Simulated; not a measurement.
Consider MoS2/WS2 (heterobilayer).

The cell holds 6 atoms: 1 Mo, 4 S and 1 W. Its edges and angles: a = 3.116 Å, b = 3.116 Å, c = 41.200 Å, α = 90.0°, β = 90.0°, γ = 120.0°. Regions: layer 1 (MoS2), 3 atoms (1 Mo and 2 S); layer 2 (WS2), 3 atoms (1 W and 2 S). Vacuum lies along c.

```xyz
6
Lattice="3.1164 0.0000 0.0000 -1.5582 2.6989 0.0000 0.0000 0.0000 41.2000" Properties=species:S:1:pos:R:3
Mo    0.0000    1.7992   17.6535
S     1.5582    0.8996   19.2157
S     1.5582    0.8996   16.0906
W     1.5582    0.8996   23.5352
S     0.0000    1.7992   25.1094
S     0.0000    1.7992   21.9615
```

The structure was relaxed with PBEsol-D3(BJ). The runs that relaxed it are not among those shown. Spin-orbit coupling is left out unless a run names it. PAW set soft_1, made with PBE.

Gaps computed with an electronic-structure code without a self-energy: PBEsol 1.08 eV, PBEsol+SOC 1.04 eV and HSE06 1.68 eV.

Q: What gap should G0W0 on PBEsol give (9×9×1 mesh, 671 empty bands, screening to 90 eV, default PAW files)?

About 1.73 eV: on its mesh the run moves the gap from 1.17 eV by +0.65 eV, and the mesh misses the edges by 0.09 eV. Among the scalar-relativistic levels given, HSE06 is nearest (−0.05 eV). Spin-orbit coupling is not in that value; its −0.04 eV at the PBEsol level would bring it to about 1.69 eV. Bands and cutoff are finite, so the gap is not at the basis limit. The miss can reach some tenths of an eV and take either sign; the mesh is an error of its own. The mesh in the plane is coarse for a sheet; gap and any exciton binding can still move on denser ones. The many-body steps are scalar-relativistic: spin-orbit coupling is not in them.

Measured cost of this study's runs, whether or not they are used above (MoWS4, 6 atoms, k-mesh 9×9×1, cutoff 420 eV), all on 1 × NVIDIA H100 80GB HBM3 (shared by up to 6 runs) with 3 threads of AMD EPYC 7R13 (Zen 3), shared host:

| run | level | empty bands | screening cutoff | frequencies | wall time |
| --- | --- | --- | --- | --- | --- |
| SCF and bands | PBEsol | – | – | – | 17 s |
| G0W0 | PBEsol | 671 | 90 eV | contour deformation | 1.7 min |
| SCF and bands | HSE06 | – | – | – | 59 s |
| SCF and bands | PBEsol, spin-orbit | – | – | – | 20 s |

[Paths, hosts, dates, memory and timing lines, banners, echoed tables and standing remarks are left out of the program output.]

[Logs are printed without paths, hosts, clocks, repeated set-up lines and the standing remarks that a program may print on its own settings, such as how far it seeks lower states.]

[Runs of the session that timed out or met a known fault of the program may be left out.]

[Cells called generated may have been cut or substituted from an entry of the Crystallography Open Database or the Materials Project.]

[Hosts, paths, dates, database ids (printed as entryN), source tags and the programs' standing remarks are cut or masked in the printed files.]
